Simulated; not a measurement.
# Simulated STM of Fe monolayer on Ir(100), started antiferromagnetic

Wanted: filled- and empty-state images of Fe monolayer on Ir(100), started antiferromagnetic.

Method: plane-wave DFT, PBE, built-in PAW, in the first sound run; inputs show where later runs differ.

## 1. The structure

The cell holds 10 atoms: 8 Ir and 2 Fe. Its edges and angles: a = 3.840 Å, b = 3.840 Å, c = 24.606 Å, α = 90.0°, β = 90.0°, γ = 90.0°. Vacuum lies along c.

As a file:

```cif
data_structure
_symmetry_space_group_name_H-M 'P 1'
_symmetry_Int_Tables_number 1
_cell_length_a 3.8400
_cell_length_b 3.8400
_cell_length_c 24.6065
_cell_angle_alpha 90.000
_cell_angle_beta 90.000
_cell_angle_gamma 90.000
_cell_volume 362.84
loop_
_atom_site_label
_atom_site_type_symbol
_atom_site_fract_x
_atom_site_fract_y
_atom_site_fract_z
_atom_site_occupancy
Ir1 Ir 0.00000 0.00000 0.34544 1
Ir2 Ir 0.50000 0.50000 0.34544 1
Ir3 Ir 0.00000 0.50000 0.42347 1
Ir4 Ir 0.50000 0.00000 0.42347 1
Ir5 Ir 0.00000 0.00000 0.50149 1
Ir6 Ir 0.50000 0.50000 0.50149 1
Ir7 Ir 0.00000 0.50000 0.57952 1
Ir8 Ir 0.50000 0.00000 0.57952 1
Fe9 Fe 0.00000 0.00000 0.65456 1
Fe10 Fe 0.50000 0.50000 0.65456 1
```

## 2. Relaxing the slab

The structure is relaxed first, because levels and dipoles at a surface follow the positions of the outer atoms.

File input.yaml:

```yaml
crystal:
  lattice:
    - [3.84, 0.0, 0.0]
    - [0.0, 3.84, 0.0]
    - [0.0, 0.0, 24.6064680851]
  atoms:
    - { symbol: Ir, position: [0.0, 0.0, 0.3454376293] }
    - { symbol: Ir, position: [0.5, 0.5, 0.3454376293] }
    - { symbol: Ir, position: [0.0, 0.5, 0.4234658938] }
    - { symbol: Ir, position: [0.5, 0.0, 0.4234658938] }
    - { symbol: Ir, position: [0.0, 0.0, 0.5014941583] }
    - { symbol: Ir, position: [0.5, 0.5, 0.5014941583] }
    - { symbol: Ir, position: [0.0, 0.5, 0.5795224227] }
    - { symbol: Ir, position: [0.5, 0.0, 0.5795224227] }
    - { symbol: Fe, position: [0.0, 0.0, 0.6545623707], spin: 3.0 }
    - { symbol: Fe, position: [0.5, 0.5, 0.6545623707], spin: -3.0 }
magnetization:
  spin_polarized: true
kpoints:
  mp_grid: { grid: [7, 7, 1] }
hamiltonian:
  xc: pbe
scf:
  occupations: { method: fermi_dirac, width: 0.1 }
  convergence: { dr2_threshold: 1.0e-08 }
efield:
  axis: 3
  dipole_correction: true
  ramp_position: 0.97
  ramp_width: 0.06
relax:
  f_tol: 0.015
  max_steps: 90
  constraints: [{ sites: [0, 1, 2, 3] }]
output:
  write_potential: true
  write_density: true
  volumetric_format: npy
```

Launch:

```
> dft run input.yaml --threads 4 --pin off --max-ram 6144MiB --backend cpu --events-out ev --progress --plain --runs-dir out
```

Numbers of over 12 decimals in the logs are rounded to 6 here.

Output:

```text
Engine: dft, aarch64-unknown-linux-gnu
Pseudopotentials: kind: paw
Pseudopotential: Ir, paw, valence charge 17, recommended cutoff 420 eV (normal), Ir.paw
Pseudopotential: Fe, paw, valence charge 16, recommended cutoff 420 eV (normal), Fe.paw
Functional definition: PBE
  parameter kappa = 0.804
  parameter beta = 0.066725
  exchange = pbe_x(kappa = kappa, mu = beta*pi^2/3)
  correlation = pbe_c(beta = beta)
Crystal: 10 atoms, lattice volume = 362.837 Å³
Basis set: ecut = 420 eV, 7123 PW (Γ), exchange–correlation on 54×54×360 points (8 copies of the dense FFT grid, shifted against one another)
Bands: 105, of which v1, the nominal top of the filled ones, is band 84 counted from 1 (83 counted from 0)
Symmetry: 8 space group operations
k-points: 10 of 49
Non-local potential: Ir, projectors of the file, l = 0: 3, l = 1: 2, l = 2: 2, l = 3: 1
Non-local potential: Fe, projectors of the file, l = 0: 3, l = 1: 2, l = 2: 3, l = 3: 1
PAW form: soft (Blöchl's): semilocal exchange-correlation on the pseudo side does not see the compensation charge
PAW one-centre angular grid: Ir, 590 points (default); XC on 64 Gauss nodes
PAW one-centre angular grid: Fe, 590 points (default); XC on 64 Gauss nodes
Initial density: superposition of atomic densities (neutral atoms: chi_scale 0, normalization atom)
Starting moments: Σ|m| = 6 μB on 2 of 10 sites
Initial wavefunctions: pseudopotential atomic-orbital guess
Functional: x = pbe(κ = 0.804, μ = 0.219515), c = pbe(β = 0.066725)
SCF iter   1: F=—  HF=-104439.442372 eV  |F-HF|=—  |Δ(HF+E_count)|=         —  Δρ=1.91e-2 (↑1.91e-2 ↓1.91e-2)  dr2=9.58e0  dr2_m=3.92e-1  M=-0.000 μB ∫|m|=6.648 μB  β_m=0.30  ethr=3.10e-3  p=-0.000 e·Å  D=-2.44e-6 V/Å  ΔV_dip=0.00 eV  dr2_dipole=8.36e-1  V_vac-E_F(+/−)=6.62/6.62 eV  ⟨swp⟩=7.7  Hψ=9283  notcnv=0  defer=17
Mixer restart at iter 1: flushing history
efield: sawtooth ramp at fractional position 0.9700 (set: `efield.ramp_position`, or a place that a band, a saddle search or an elastic batch's reference lends), width 0.0600; the density the first Hamiltonian is built on has a dipole p = -0.000 e·Å; the dipole correction subtracts the counter field D = -2.44e-6 V/Å, which shifts the + side's vacuum level by +0.00 eV against the − side's; the planar-averaged density in the ramp window peaks in size at 1.3e-5 e/Å³
preconditioner: auto → LDOS  [metal: Δε(μ)=0.025 eV  Ē_g=6.586 eV  σ=0.100 eV  W_gap=0.06  n_scr=90 (ndim 8)  ℏωp=18.3 eV  f_vac=0.547  D(μ)=12.43/eV (n_scr^D=106)]
spin=Collinear: LDOS preconditioning applied to the charge; magnetization (m = ρ↑ − ρ↓) channel mixes plain (no charge-response kernel on spin).
SCF iter   2: F=—  HF=-104438.623295 eV  |F-HF|=—  |Δ(HF+E_count)|=   8.19e-1  Δρ=1.27e-2 (↑1.27e-2 ↓1.27e-2)  dr2=4.11e0  dr2_m=2.19e-1  M=-0.000 μB ∫|m|=6.737 μB  β_m=0.44  ethr=3.10e-3  p=0.016 e·Å  D=7.78e-3 V/Å  ΔV_dip=-0.19 eV  dr2_dipole=7.11e-1  V_vac-E_F(+/−)=6.04/6.23 eV  ⟨swp⟩=2.8  Hψ=3482  notcnv=0  defer=60
density mixer auto → msr1: a metal under ldos (density of states about μ 2.38 of a free-electron gas's, 90 screened modes)
SCF iter   3: F=—  HF=-104438.478164 eV  |F-HF|=—  |Δ(HF+E_count)|=   1.45e-1  Δρ=4.87e-3 (↑4.87e-3 ↓4.87e-3)  dr2=1.05e0  dr2_m=2.19e-2  M=-0.000 μB ∫|m|=6.806 μB  β_m=0.51  ethr=2.45e-3  p=0.053 e·Å  D=2.63e-2 V/Å  ΔV_dip=-0.65 eV  dr2_dipole=4.14e-1  V_vac-E_F(+/−)=5.16/5.81 eV  ⟨swp⟩=2.2  Hψ=2466  notcnv=0  defer=60
SCF iter   4: F=—  HF=-104438.477385 eV  |F-HF|=—  |Δ(HF+E_count)|=   7.79e-4  Δρ=1.67e-3 (↑1.67e-3 ↓1.66e-3)  dr2=1.29e-1  dr2_m=4.38e-3  M=-0.000 μB ∫|m|=6.799 μB  β_m=0.61  ethr=6.24e-4  p=0.075 e·Å  D=3.75e-2 V/Å  ΔV_dip=-0.92 eV  dr2_dipole=5.88e-2  V_vac-E_F(+/−)=4.68/5.60 eV  ⟨swp⟩=2.6  Hψ=2632  notcnv=0  defer=58
SCF iter   5: F=—  HF=-104438.488448 eV  |F-HF|=—  |Δ(HF+E_count)|=         —  Δρ=1.81e-3 (↑1.80e-3 ↓1.81e-3)  dr2=1.52e-2  dr2_m=1.02e-2  M=-0.000 μB ∫|m|=6.701 μB  β_m=0.61  ethr=7.65e-5  p=0.083 e·Å  D=4.13e-2 V/Å  ΔV_dip=-1.02 eV  dr2_dipole=4.37e-3  V_vac-E_F(+/−)=4.58/5.59 eV  ⟨swp⟩=2.0  Hψ=3344  notcnv=0  defer=60
SCF iter   6: F=—  HF=-104438.487190 eV  |F-HF|=—  |Δ(HF+E_count)|=   1.26e-3  Δρ=4.31e-4 (↑4.31e-4 ↓4.30e-4)  dr2=6.09e-3  dr2_m=3.70e-4  M=0.000 μB ∫|m|=6.725 μB  β_m=0.71  ethr=9.07e-6  p=0.081 e·Å  D=4.04e-2 V/Å  ΔV_dip=-0.99 eV  dr2_dipole=2.27e-3  V_vac-E_F(+/−)=4.59/5.58 eV  ⟨swp⟩=1.9  Hψ=2538  notcnv=0  defer=60
SCF iter   7: F=—  HF=-104438.488195 eV  |F-HF|=—  |Δ(HF+E_count)|=   1.01e-3  Δρ=4.37e-4 (↑4.33e-4 ↓4.37e-4)  dr2=9.46e-4  dr2_m=4.95e-4  M=0.000 μB ∫|m|=6.716 μB  β_m=0.66  ethr=3.62e-6  p=0.085 e·Å  D=4.26e-2 V/Å  ΔV_dip=-1.05 eV  dr2_dipole=1.60e-4  V_vac-E_F(+/−)=4.51/5.56 eV  ⟨swp⟩=2.0  Hψ=3444  notcnv=0  defer=60
SCF iter   8: F=—  HF=-104438.488079 eV  |F-HF|=—  |Δ(HF+E_count)|=   1.16e-4  Δρ=1.97e-4 (↑1.96e-4 ↓1.97e-4)  dr2=2.26e-4  dr2_m=1.08e-4  M=0.000 μB ∫|m|=6.715 μB  β_m=0.61  ethr=5.63e-7  p=0.086 e·Å  D=4.31e-2 V/Å  ΔV_dip=-1.06 eV  dr2_dipole=4.08e-5  V_vac-E_F(+/−)=4.48/5.54 eV  ⟨swp⟩=2.2  Hψ=3553  notcnv=0  defer=60
SCF iter   9: F=—  HF=-104438.488087 eV  |F-HF|=—  |Δ(HF+E_count)|=   7.74e-6  Δρ=4.72e-5 (↑4.71e-5 ↓4.72e-5)  dr2=1.33e-5  dr2_m=6.21e-6  M=0.000 μB ∫|m|=6.716 μB  β_m=0.61  ethr=1.35e-7  p=0.087 e·Å  D=4.34e-2 V/Å  ΔV_dip=-1.07 eV  dr2_dipole=1.51e-6  V_vac-E_F(+/−)=4.47/5.54 eV  ⟨swp⟩=2.5  Hψ=2822  notcnv=0  defer=60
SCF iter  10: F=—  HF=-104438.488088 eV  |F-HF|=—  |Δ(HF+E_count)|=   1.03e-6  Δρ=1.85e-5 (↑1.85e-5 ↓1.83e-5)  dr2=7.74e-6  dr2_m=5.86e-7  M=0.000 μB ∫|m|=6.716 μB  β_m=0.56  ethr=7.93e-9  p=0.087 e·Å  D=4.36e-2 V/Å  ΔV_dip=-1.07 eV  dr2_dipole=2.46e-6  V_vac-E_F(+/−)=4.47/5.54 eV  ⟨swp⟩=3.4  Hψ=4385  notcnv=0  defer=60
SCF iter  11: F=—  HF=-104438.488088 eV  |F-HF|=—  |Δ(HF+E_count)|=   2.23e-7  Δρ=6.38e-6 (↑6.34e-6 ↓6.38e-6)  dr2=6.14e-7  dr2_m=6.62e-8  M=0.000 μB ∫|m|=6.716 μB  β_m=0.64  ethr=4.61e-9  p=0.087 e·Å  D=4.36e-2 V/Å  ΔV_dip=-1.07 eV  dr2_dipole=1.74e-7  V_vac-E_F(+/−)=4.47/5.54 eV  ⟨swp⟩=1.0  Hψ=2100  notcnv=0  defer=60
SCF iter  12: F=—  HF=-104438.488089 eV  |F-HF|=—  |Δ(HF+E_count)|=   2.06e-7  Δρ=2.15e-6 (↑2.14e-6 ↓2.15e-6)  dr2=5.41e-8  dr2_m=1.10e-8  M=0.000 μB ∫|m|=6.716 μB  β_m=0.69  ethr=3.65e-10  p=0.087 e·Å  D=4.36e-2 V/Å  ΔV_dip=-1.07 eV  dr2_dipole=5.68e-9  V_vac-E_F(+/−)=4.46/5.54 eV  ⟨swp⟩=2.2  Hψ=3034  notcnv=0  defer=60
[...]
SCF iter   3: F=—  HF=-104438.732178 eV  |F-HF|=—  |Δ(HF+E_count)|=   1.70e-3  Δρ=4.22e-4 (↑4.22e-4 ↓4.22e-4)  dr2=2.31e-3  dr2_m=4.89e-4  M=-0.000 μB ∫|m|=6.381 μB  β_m=0.57  ethr=7.28e-6  p=0.097 e·Å  D=4.85e-2 V/Å  ΔV_dip=-1.19 eV  dr2_dipole=9.72e-4  V_vac-E_F(+/−)=4.33/5.52 eV  ⟨swp⟩=2.0  Hψ=2972  notcnv=0  defer=58
SCF iter   4: F=—  HF=-104438.732023 eV  |F-HF|=—  |Δ(HF+E_count)|=   1.54e-4  Δρ=1.31e-4 (↑1.30e-4 ↓1.31e-4)  dr2=1.25e-4  dr2_m=4.30e-5  M=-0.000 μB ∫|m|=6.377 μB  β_m=0.64  ethr=1.38e-6  p=0.098 e·Å  D=4.88e-2 V/Å  ΔV_dip=-1.20 eV  dr2_dipole=5.25e-5  V_vac-E_F(+/−)=4.33/5.53 eV  ⟨swp⟩=2.1  Hψ=2970  notcnv=0  defer=58
SCF iter   5: F=—  HF=-104438.732057 eV  |F-HF|=—  |Δ(HF+E_count)|=   3.35e-5  Δρ=1.00e-4 (↑1.00e-4 ↓1.00e-4)  dr2=1.07e-4  dr2_m=2.24e-5  M=-0.000 μB ∫|m|=6.379 μB  β_m=0.56  ethr=7.46e-8  p=0.098 e·Å  D=4.89e-2 V/Å  ΔV_dip=-1.20 eV  dr2_dipole=3.60e-5  V_vac-E_F(+/−)=4.32/5.53 eV  ⟨swp⟩=3.0  Hψ=4376  notcnv=0  defer=58
SCF iter   6: F=—  HF=-104438.732040 eV  |F-HF|=—  |Δ(HF+E_count)|=   1.70e-5  Δρ=9.77e-6 (↑9.59e-6 ↓9.77e-6)  dr2=1.45e-6  dr2_m=2.05e-7  M=0.000 μB ∫|m|=6.378 μB  β_m=0.63  ethr=6.37e-8  p=0.098 e·Å  D=4.90e-2 V/Å  ΔV_dip=-1.20 eV  dr2_dipole=3.77e-7  V_vac-E_F(+/−)=4.32/5.53 eV  ⟨swp⟩=2.0  Hψ=3514  notcnv=0  defer=58
SCF iter   7: F=—  HF=-104438.732040 eV  |F-HF|=—  |Δ(HF+E_count)|=   5.11e-7  Δρ=4.77e-6 (↑4.77e-6 ↓4.62e-6)  dr2=1.67e-6  dr2_m=3.17e-8  M=0.000 μB ∫|m|=6.378 μB  β_m=0.63  ethr=8.64e-10  p=0.098 e·Å  D=4.90e-2 V/Å  ΔV_dip=-1.21 eV  dr2_dipole=5.60e-7  V_vac-E_F(+/−)=4.32/5.53 eV  ⟨swp⟩=2.7  Hψ=4047  notcnv=0  defer=58
SCF iter   8: F=—  HF=-104438.732040 eV  |F-HF|=—  |Δ(HF+E_count)|=   1.60e-7  Δρ=1.71e-6 (↑1.71e-6 ↓1.65e-6)  dr2=6.21e-8  dr2_m=2.86e-9  M=0.000 μB ∫|m|=6.379 μB  β_m=0.58  ethr=8.64e-10  p=0.098 e·Å  D=4.90e-2 V/Å  ΔV_dip=-1.21 eV  dr2_dipole=2.04e-9  V_vac-E_F(+/−)=4.32/5.53 eV  ⟨swp⟩=1.9  Hψ=2243  notcnv=0  defer=58
SCF iter   9: F=—  HF=-104438.732040 eV  |F-HF|=—  |Δ(HF+E_count)|=   3.22e-9  Δρ=7.76e-7 (↑7.76e-7 ↓6.40e-7)  dr2=5.80e-9  dr2_m=4.82e-10  M=0.000 μB ∫|m|=6.379 μB  β_m=0.73  ethr=3.70e-11  p=0.098 e·Å  D=4.90e-2 V/Å  ΔV_dip=-1.21 eV  dr2_dipole=4.33e-11  V_vac-E_F(+/−)=4.32/5.53 eV  ⟨swp⟩=2.6  Hψ=3943  notcnv=0  defer=58
SCF iter  10: F=—  HF=-104438.732040 eV  |F-HF|=—  |Δ(HF+E_count)|=   1.99e-8  Δρ=5.92e-7 (↑5.92e-7 ↓5.15e-7)  dr2=1.15e-8  dr2_m=4.06e-10  M=0.000 μB ∫|m|=6.379 μB  β_m=0.83  ethr=3.45e-12  p=0.098 e·Å  D=4.90e-2 V/Å  ΔV_dip=-1.21 eV  dr2_dipole=4.67e-9  V_vac-E_F(+/−)=4.32/5.53 eV  ⟨swp⟩=3.0  Hψ=4770  notcnv=0  defer=58
SCF iter  11: F=-104438.732040 eV  HF=-104438.732040 eV  |F-HF|=2.56e-9  |Δ(HF+E_count)|=   2.07e-9  Δρ=3.08e-7 (↑3.08e-7 ↓1.85e-7)  dr2=1.84e-9  dr2_m=2.25e-11  M=0.000 μB ∫|m|=6.379 μB  ethr=3.45e-12  p=0.098 e·Å  D=4.90e-2 V/Å  ΔV_dip=-1.21 eV  dr2_dipole=4.21e-10  V_vac-E_F(+/−)=4.32/5.53 eV  ⟨swp⟩=6.5  Hψ=12150  notcnv=0
SCF 4 converged in 11 iterations: F = -104438.732040 eV  dr2 = 1.84e-9
  greatest PAW one-centre occupation: 1.002 electrons in one spin orbital (limit 2), on the Fe atom at site 8 (counted from 0), in its partial waves of l = 1
relax step   4: F+E_penalty+E_count = -104438.73204045 eV  Δ(F+E_penalty+E_count) = -5.518e-3 eV  max|allowed force component| = 1.197e-2 eV/Å  Δτ_max = 0.0324 Å  (11 SCF iters, accepted)
NSCF: frozen V_eff on 10 k-points
the band table was solved once a step of the walk had ended and its energy, with any forces and stress, was formed, with the checks that follow a solve (10378 applications of the Hamiltonian). They found nothing against the state; the energy, forces and stress were not computed again (output.eigenvalues in the input reference)
WARN: The output density's exchange-correlation potential varies sharply where the density is thin. Do not read a vacuum level from v_tot or v_xc, or from such a field of the output density. On a cell that repeats whose density bears no net charge and no dipole along the vacuum's axis use v_es (v_loc + v_h of the components); under efield.dipole_correction with no amplitude use v_es + v_field, which holds any externa [...]
SCF converged after 11 iterations
Magnetization: 0.0000 μB (84.0000 up, 84.0000 down)
Absolute magnetization: 6.3912 μB (∫|ρ↑−ρ↓|, with the PAW one-centre terms)
Spin contamination: 3.0044 ħ² per cell (⟨S²⟩ above its minimum at these occupations)
Per-site moments (μB) at R_I (Å): [(0.012676, 1.120057), (-0.012676, 1.120057), (3.7091890610212247e-8, 1.120057), (3.709189060164754e-8, 1.120057), (-0.080818, 1.120057), (0.080817, 1.120057), (-5.641303334652477e-7, 1.046610), (-5.641303331842998e-7, 1.046610), (2.763597, 1.046610), (-2.763591, 1.046610)]
Free energy (F): -104438.732040 eV
Harris-Foulkes:  -104438.732040 eV  (|F-HF|=2.56e-9)
Internal energy: -104438.340495 eV  (E = F + TS)
E sigma→0 (E₀):  -104438.536268 eV
Entropy (-TS):   -0.391545 eV (-39.154 meV/atom)
Fermi energy:    6.187928 eV
Dipole field:    D = 0.048999 V/Å  (p = 0.098252 e·Å, saw-weighted, corrected)
Work function:   Φ+ = 4.3197 eV   Φ− = 5.5254 eV
Levels:          The Fermi level and band energies are counted from a zero that moves with the ramp; work functions are not
--- Per-component energies (eV) ---
  E_band       = -4113.703869
  E_kinetic    = 5667.397131
  E_local      = -286772.321785  (includes V_loc(G=0)·N_el)
  E_nonlocal   = 1029.410389
  E_hartree    = 140556.510905
  E_xc         = -2369.861778
  E_vxc        = -2691.104527  (∫ρ·V_xc dr)
  E_paw        = -76524.483353  (= ΣΔE_a)
  E_vpaw       = -2460.251590  (= ΣTr[D̂ρ^β])
  E_aug_tail   = 0.002233  (compensation charges beyond the density's cutoff)
  E_efield     = 0.002407  (sawtooth field / dipole correction)
  E_vefield    = 0.141425  (∫n·V_field dr)
  E_ewald      = 113975.003356
  E_smearing   = -0.391545  (= −TS)
  E_closure    = -0.000000  (closes the sum)
  Σ components = -104438.732040   (vs F -104438.732040, Δ=0.00e0)
--- Forces (eV/Å), atoms counted from 1 ---
  atom   1  Ir     0.00000000     0.00000000     0.65922374
  atom   2  Ir     0.00000000     0.00000000     0.65922346
  atom   3  Ir    -0.00000000     0.00000000    -0.65693810
  atom   4  Ir    -0.00000000     0.00000000    -0.65693810
  atom   5  Ir    -0.00000000     0.00000000    -0.01196793
  atom   6  Ir     0.00000000     0.00000000    -0.01196652
  atom   7  Ir     0.00000000     0.00000000     0.00581580
  atom   8  Ir    -0.00000000     0.00000000     0.00581580
  atom   9  Fe     0.00000000     0.00000000     0.00387525
  atom  10  Fe     0.00000000     0.00000000     0.00387944
  max |Σ_I F_I| component: 2.28e-5 eV/Å
--- Band table (eV; the first three rows and the last of 20) ---
  k-point 0 ↑: bands = [... 80 lower, 6.5046, 6.7035, 6.7371, 6.7703, 6.7703, 6.9345, 7.0894, 7.1295, ... 17 higher]
  k-point 1 ↑: bands = [... 80 lower, 6.2991, 6.3902, 6.5065, 6.5165, 6.6714, 6.6934, 6.9390, 7.0256, ... 17 higher]
  k-point 2 ↑: bands = [... 80 lower, 5.5668, 5.8594, 5.9989, 6.1167, 6.2039, 6.2804, 6.3681, 6.4532, ... 17 higher]
  k-point 9 ↓: bands = [... 80 lower, 5.6909, 5.7733, 6.2273, 6.2523, 6.4461, 6.5844, 6.7628, 6.7977, ... 17 higher]
--- Relaxed structure (4 steps of the walk, 4 accepted, 0 SCFs on fresh bases) ---
  F+E_penalty+E_count = -104438.73204045 eV   max|allowed force component| = 1.197e-2 eV/Å
  atoms:
    - { symbol: Ir, position: [0.0, 0.0, 0.3454376293] }
    - { symbol: Ir, position: [0.5, 0.5, 0.3454376293] }
    - { symbol: Ir, position: [0.0, 0.5, 0.4234658938] }
    - { symbol: Ir, position: [0.5, 0.0, 0.4234658938] }
    - { symbol: Ir, position: [0, 0.0, 0.501972] }
    - { symbol: Ir, position: [0.5, 0.5, 0.501972] }
    - { symbol: Ir, position: [0, 0.5, 0.583635] }
    - { symbol: Ir, position: [0.5, 0.0, 0.583635] }
    - { symbol: Fe, position: [0, 0.0, 0.651043] }
    - { symbol: Fe, position: [0.5, 0.5, 0.651043] }
```

Wall time 1.8 min (4 threads of Arm Neoverse V2, shared host); peak memory 1.4 GiB; 6.8 min of CPU time.

Step by step:

| step | energy less that of the first step (eV) | largest force component (eV/Å) |
| --- | --- | --- |
| 1 | 0.0000 | 1.4684 |
| 2 | -0.1943 | 0.2806 |
| 3 | -0.2384 | 0.1456 |
| 4 | -0.2440 | 0.0120 |

The run keeps the 8 symmetry operations that it works with, so distortions that break them were not tested.

The atoms that moved most (Å):

| atom | dx | dy | dz | length |
| --- | --- | --- | --- | --- |
| Ir7 | 0.000 | 0.000 | 0.101 | 0.101 |
| Ir8 | 0.000 | 0.000 | 0.101 | 0.101 |
| Fe9 | 0.000 | 0.000 | -0.087 | 0.087 |
| Fe10 | 0.000 | 0.000 | -0.087 | 0.087 |
| Ir5 | 0.000 | 0.000 | 0.012 | 0.012 |
| Ir6 | 0.000 | 0.000 | 0.012 | 0.012 |

The relaxed structure:

```cif
data_structure
_symmetry_space_group_name_H-M 'P 1'
_symmetry_Int_Tables_number 1
_cell_length_a 3.8400
_cell_length_b 3.8400
_cell_length_c 24.6065
_cell_angle_alpha 90.000
_cell_angle_beta 90.000
_cell_angle_gamma 90.000
_cell_volume 362.84
loop_
_atom_site_label
_atom_site_type_symbol
_atom_site_fract_x
_atom_site_fract_y
_atom_site_fract_z
_atom_site_occupancy
Ir1 Ir 0.00000 0.00000 0.34544 1
Ir2 Ir 0.50000 0.50000 0.34544 1
Ir3 Ir 0.00000 0.50000 0.42347 1
Ir4 Ir 0.50000 0.00000 0.42347 1
Ir5 Ir 0.00000 0.00000 0.50197 1
Ir6 Ir 0.50000 0.50000 0.50197 1
Ir7 Ir 0.00000 0.50000 0.58363 1
Ir8 Ir 0.50000 0.00000 0.58363 1
Fe9 Fe 0.00000 0.00000 0.65104 1
Fe10 Fe 0.50000 0.50000 0.65104 1
```

Numbers from this step:

```yaml
energy_at_zero_smearing: -104438.5363 eV
work_function_upper_face: 4.320 eV
work_function_lower_face: 5.525 eV
dipole_along_the_normal: 0.09825 e·Å
step_between_the_vacuum_levels: -1.206 eV
```

Site moment by atom:

| atom | site moment (μB) |
| --- | --- |
| Ir1 | 0.01 |
| Ir2 | -0.01 |
| Ir3 | 0.00 |
| Ir4 | 0.00 |
| Ir5 | -0.08 |
| Ir6 | 0.08 |
| Ir7 | 0.00 |
| Ir8 | 0.00 |
| Fe9 | 2.76 |
| Fe10 | -2.76 |

The relaxation took 4 steps and lowered the energy by 0.24 eV; the largest force on the free atoms ends at 0.012 eV/Å.

The work function of the upper face is 4.32 eV.

(Continued in part 2 of 3.)

[Logs are printed without paths, hosts, clocks, repeated set-up lines and the standing remarks that a program may print on its own settings, such as how far it seeks lower states.]

[Hosts, paths, dates, database ids (printed as entryN), source tags and the programs' standing remarks are cut or masked in the printed files.]
